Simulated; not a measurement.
Records of electronic-structure calculations.

### As3P: relaxing a made-up structure

Symmetry: C2/m, No. 12, monoclinic system. The conventional cell has a = 9.792 Å, b = 8.813 Å, c = 5.803 Å, α = 90.00°, β = 90.92°, γ = 90.00°. Nearest to As lie 1 P at 2.32 Å and 2 As at 2.43 Å. P has 3 As at 2.32 Å nearest. Farther neighbours are not listed.

| Quantity | Value |
| --- | --- |
| method | DFT, r2SCAN, plane-wave PAW, files of the set soft_1, scalar-relativistic, no spin, cell and ions relaxed at zero pressure; PAW set soft_1 (and 1 further level or step) |
| program | unnamed code |
| settings of one run | cutoff 500 eV, 4×4×5 k-mesh, Fermi-Dirac occupations, smearing width 0.05 eV, PAW set soft 1 |
| cost | 2 runs, 2.5 min in all on 4 threads of Arm Neoverse V2, shared host (the runs of this entry) |
| space group, relaxed | C2/m |
| conventional cell | a = 9.792, b = 8.813, c = 5.803 Å; α = 90.0°, β = 90.9°, γ = 90.0° |
| volume per atom | 31.29 Å³ (guess 31.01) |

As3P relaxes to C2/m with a = 9.792, b = 8.813 and c = 5.803 Å. The guessed volume was near the relaxed one.

[Hosts, paths, dates, database ids (printed as entryN), source tags and the programs' standing remarks are cut or masked in the printed files.]
